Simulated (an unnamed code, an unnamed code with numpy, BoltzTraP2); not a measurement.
# Strain and the band edges of CdF2 (invented, CdI2 type), part 2 of 2

Wanted: volume and shear deformation potentials of CdF2 (invented, CdI2 type), with elastic constants from the same runs. The cell was relaxed beforehand at this level; its volume lies 7.3 % under that of the starting entry.

unnamed code; DFT PBE+D3(BJ)-ATM, scalar-relativistic, plane waves, PAW.

So far. Step 5 (Strained cell: uniform, -0.5 %): The pressure is 0.65 GPa.

### 8. Strained cell: along z, +0.5 %

A stretch along z gives the potentials and stresses for that axis.

The cell differs from the one that the last finished run ended in (a 3.523 → 3.541 Å, c 4.253 → 4.274 Å; other edges change by under 0.2 %).

The input, input.yaml:

```yaml
crystal:
  lattice:
    - [3.5408880583, 0.0, 0.0]
    - [-1.7704440291, 3.0664990104, 0.0]
    - [0.0, 0.0, 4.2738988274]
  atoms:
    - { symbol: Cd, position: [0.0, 0.0, 0.0] }
    - { symbol: F, position: [0.3333333333, 0.6666666667, 0.2334302522] }
    - { symbol: F, position: [0.6666666667, 0.3333333333, 0.7665697478] }
kpoints:
  mp_grid: { grid: [6, 6, 4] }
hamiltonian:
  xc: pbe
  dispersion: d3bjatm
scf:
  occupations: { method: gaussian, width: 0.01 }
  n_extra_bands: 6
output:
  forces: true
  stress: true
  eigenvalues: true
  eigenstates:
    kpoints: [[0.0, 0.0, 0.0], [0.5, 0.5, 0.0], [0.0, 0.5, 0.0], [0.5, 0.0, 0.0]]
  write_potential: true
  volumetric_format: npy
relax:
  adjacent_minimum: "off"
  f_tol: 0.002
  max_steps: 30
```

Run with:

```console
> dft run input.yaml --threads 2 --pin off --max-ram 5120MiB --backend cpu --events-out ev --progress --plain --runs-dir out
```

Numbers of over 12 decimals in the logs are rounded to 6 here.

The log of the run:

```text
[...]
Crystal: 3 atoms, lattice volume = 46.407 Å³
Basis set: ecut = 420 eV, 921 PW (Γ), exchange–correlation on 48×48×60 points (8 copies of the dense FFT grid, shifted against one another)
Bands: 23, of which v1, the nominal top of the filled ones, is band 17 counted from 1 (16 counted from 0)
Symmetry: 12 space group operations
[...]
k-point 23: bands = [... 13 lower, 1.9969, 2.2327, 3.9134, 3.9134, 12.0768, 13.7989, 15.7876, 15.7876, ... 2 higher]
--- Relaxed structure (3 steps of the walk, 3 accepted, 0 SCFs on fresh bases) ---
  F+E_penalty+E_count = -9872.32870141 eV   max|allowed force component| = 6.468e-6 eV/Å
  atoms:
    - { symbol: Cd, position: [0, 0, 0] }
    - { symbol: F, position: [0.333333, 0.666667, 0.232439] }
    - { symbol: F, position: [0.666667, 0.333333, 0.767561] }
[key lines of the parts left out:]
SCF converged after 4 iterations
Free energy (F): -9872.328701 eV
Fermi energy:    5.606645 eV
P = ⅓ Tr σ = -0.0585 GPa (-0.585 kbar)
```

Run time: 2.7 s. Hardware: 2 threads of Arm Neoverse V2, shared host; peak memory 0.3 GiB.

From the run's Fermi level; bands 1 to 17 are filled. Levels at the listed points:

```csv
k1,k2,k3,band 15 (eV),band 16 (eV),band 17 (eV),band 18 (eV),band 19 (eV),band 20 (eV)
0,0,0,-2.044,-1.715,-1.715,1.569,8.008,12.69
0.5,0.5,0,-2.953,-1.944,-1.569,5.571,7.501,11.57
0,0.5,0,-2.953,-1.944,-1.569,5.571,7.501,11.57
0.5,0,0,-2.953,-1.944,-1.569,5.571,7.501,11.57
```

### 9. Strained cell: along z, -0.5 %

The opposite sign, so that central differences cancel the even orders.

The cell differs from the one that the last finished run ended in (c 4.274 → 4.231 Å).

input.yaml: that of step 8 with these lines changed.

```diff
@@ -4,3 +4,3 @@
     - [-1.7704440291, 3.0664990104, 0.0]
-    - [0.0, 0.0, 4.2738988274]
+    - [0.0, 0.0, 4.2313724709]
   atoms:
```

The log of the run:

```text
[...]
Crystal: 3 atoms, lattice volume = 45.945 Å³
Basis set: ecut = 420 eV, 909 PW (Γ), exchange–correlation on 48×48×60 points (8 copies of the dense FFT grid, shifted against one another)
Bands: 23, of which v1, the nominal top of the filled ones, is band 17 counted from 1 (16 counted from 0)
Symmetry: 12 space group operations
[...]
k-point 23: bands = [... 13 lower, 2.1101, 2.3413, 4.0536, 4.0536, 12.2244, 13.8973, 15.9463, 15.9463, ... 2 higher]
--- Relaxed structure (3 steps of the walk, 3 accepted, 0 SCFs on fresh bases) ---
  F+E_penalty+E_count = -9872.32862582 eV   max|allowed force component| = 1.241e-5 eV/Å
  atoms:
    - { symbol: Cd, position: [0, 0, 0.0] }
    - { symbol: F, position: [0.333333, 0.666667, 0.234386] }
    - { symbol: F, position: [0.666667, 0.333333, 0.765614] }
[key lines of the parts left out:]
SCF converged after 4 iterations
Free energy (F): -9872.328626 eV
Fermi energy:    5.731112 eV
P = ⅓ Tr σ = 0.0726 GPa (0.726 kbar)
```

Wall time 2.7 s (2 threads); peak memory 0.3 GiB; 5.1 s of CPU time.

From the run's Fermi level; bands 1 to 17 are filled. Levels at the listed points:

| k1 | k2 | k3 | band 15 (eV) | band 16 (eV) | band 17 (eV) | band 18 (eV) | band 19 (eV) | band 20 (eV) |
| --- | --- | --- | --- | --- | --- | --- | --- | --- |
| 0 | 0 | 0 | -2.027 | -1.717 | -1.717 | 1.557 | 8.075 | 12.89 |
| 0.5 | 0.5 | 0 | -2.964 | -1.942 | -1.557 | 5.568 | 7.513 | 11.67 |
| 0 | 0.5 | 0 | -2.964 | -1.942 | -1.557 | 5.568 | 7.513 | 11.67 |
| 0.5 | 0 | 0 | -2.964 | -1.942 | -1.557 | 5.568 | 7.513 | 11.67 |

### 10. Deformation potentials

Levels of different cells share no zero. Differences between bands need none; single edges are taken against the potential at the nuclei and a deep semicore band.

This step: DFT PBE+D3(BJ)-ATM, scalar-relativistic, plane waves, PAW (unnamed code with numpy post-processing).

This step gave:

* conduction volume potential: 0.211 eV, from the deepest semicore band
* valence volume potential: 0.453 eV, from the deepest semicore band
* longitudinal constants: 112, 112, 17.7 GPa, along x, y and z of the run's Cartesian frame, ions relaxed
* modulus for uniform scaling (Voigt): 41.9 GPa
* bulk modulus: 17 GPa
* volume deformation potential of the gap: -0.242 eV, dE_gap/dlnV
* pressure coefficient of the gap: -116.2 meV/GPa

Central differences at +-0.005; hydro per unit volume strain; mean over a degenerate set; potential at the nuclei: smooth potential under a Gaussian of 0.2 Å, mean over atoms; neither reference gives absolute potentials. Deformation, by row:

```csv
strain,band,point,kx (Å⁻¹),ky (Å⁻¹),kz (Å⁻¹),"dE/d(strain), from the electrostatic potential at the nuclei (eV)",the same from the deepest semicore band (eV),lowest branch less the mean (eV),highest branch less the mean (eV)
hydro,conduction,Γ,0,0,0,-1.213,0.211,-,-
hydro,valence,M,-0.887,0.512,0,-0.971,0.453,-,-
xx,conduction,Γ,0,0,0,-2.516,-0.463,-,-
xx,valence,M,-0.887,0.512,0,-0.326,1.727,-,-
xx,valence,M,0,-1.024,0,-2.337,-0.284,-,-
zz,conduction,Γ,0,0,0,1.413,1.557,-,-
zz,valence,M,-0.887,0.512,0,-0.919,-0.775,-,-
```

One per cent more volume, by uniform scaling, moves the gap of 3.13 eV by -2 meV.

### 11. What came out

```json
{
 "conduction volume potential": "0.211 eV, from the deepest semicore band",
 "valence volume potential": "0.453 eV, from the deepest semicore band",
 "longitudinal constants": "112, 112, 17.7 GPa, along x, y and z of the run's Cartesian frame, ions relaxed",
 "modulus for uniform scaling (Voigt)": "41.9 GPa",
 "bulk modulus": "17 GPa",
 "volume deformation potential of the gap": "-0.242 eV, dE_gap/dlnV",
 "pressure coefficient of the gap": "-116.2 meV/GPa"
}
```

**Reading.** The gap changes by -0.24 eV per unit of uniform volume strain, and by -116 meV per GPa of hydrostatic pressure. The gap hardly moves with uniform scaling of the cell. Pressure strains the axes unevenly, the soft one most, so the pressure coefficient follows from the strain along each axis and is not the volume potential over the bulk modulus. Differences between bands need no reference. Shifts of a single edge depend on the reference, and neither one used here is absolute. Spin–orbit coupling is left out, which can shift and split bands of the heavier elements. The structure was built on a prototype and is not known to exist; its stability against other structures was not tested. Heavy hole masses rest on level differences of a few meV, which the changing plane-wave count disturbs at this cutoff; they can be off by a quarter. Below cubic symmetry pressure strains the axes unequally, so the pressure coefficient is built from the potentials along the axes and differs from −a/B.

[Launcher and loader lines and one remark on files are left out of these logs.]

[Logs are printed without paths, hosts, clocks, repeated set-up lines and the standing remarks that a program may print on its own settings, such as how far it seeks lower states.]

[Hosts, paths, dates, database ids (printed as entryN), source tags and the programs' standing remarks are cut or masked in the printed files.]
